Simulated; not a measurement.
Computed results, one entry a study.

### Relaxing wurtzite SiC, size series (144 atoms)

The cell holds 144 atoms: 72 Si and 72 C. Its edges and angles: a = 9.228 Å, b = 9.228 Å, c = 20.192 Å, α = 90.0°, β = 90.0°, γ = 120.0°. It derives from SiC (wurtzite), repeated 3×3×4. wurtzite SiC (a = 3.076 A, c = 5.048 A), 3 x 3 x 4 conventional cells; ideal positions; then relaxed.

* method: Kohn-Sham DFT, PBE, PAW (set soft_2), plane waves
* program: unnamed code
* settings of one run: cutoff 420 eV, 1×1×1 k-mesh, Gaussian occupations, smearing width 0.025 eV, threads 4, repeats 1×1×1
* cost: 4 runs, 73 s in all on 4 threads of Arm Neoverse V2, shared host (the runs of this entry)
* notes: One k-point samples the zone, so gaps and level spacings can miss the band edges. The program’s warnings: structure snapped to symmetry.
* energy change in the relaxation: -0.549 meV/atom
* r.m.s. displacement: 0.005 Å
* largest displacement: 0.005 Å
* free energy per atom: -443.4442 eV/atom
* density: 3.219 g/cm³
* pressure: 4.207 GPa
* r.m.s. force component: 0.00294 eV/Å
* spacing of highest filled and lowest empty level: 2.253 eV
* wall time of the 3 DFT runs: 73 s

Relaxation lowers the energy by 0.549 meV/atom and moves atoms by 0.005 Å r.m.s.; the r.m.s. force component goes from 0.11 to 0.0029 eV/Å, the pressure goes from 4.2 to 4.2 GPa, and the gap from 2.18 to 2.25 eV. By the final cutoffs no bond was broken or made. First to last step the energy falls by 0.079 eV; the largest move, 0.005 Å, is that of Si1, with 143 other atoms within 2 % of it.

[Hosts, paths, dates, database ids (printed as entryN), source tags and the programs' standing remarks are cut or masked in the printed files.]
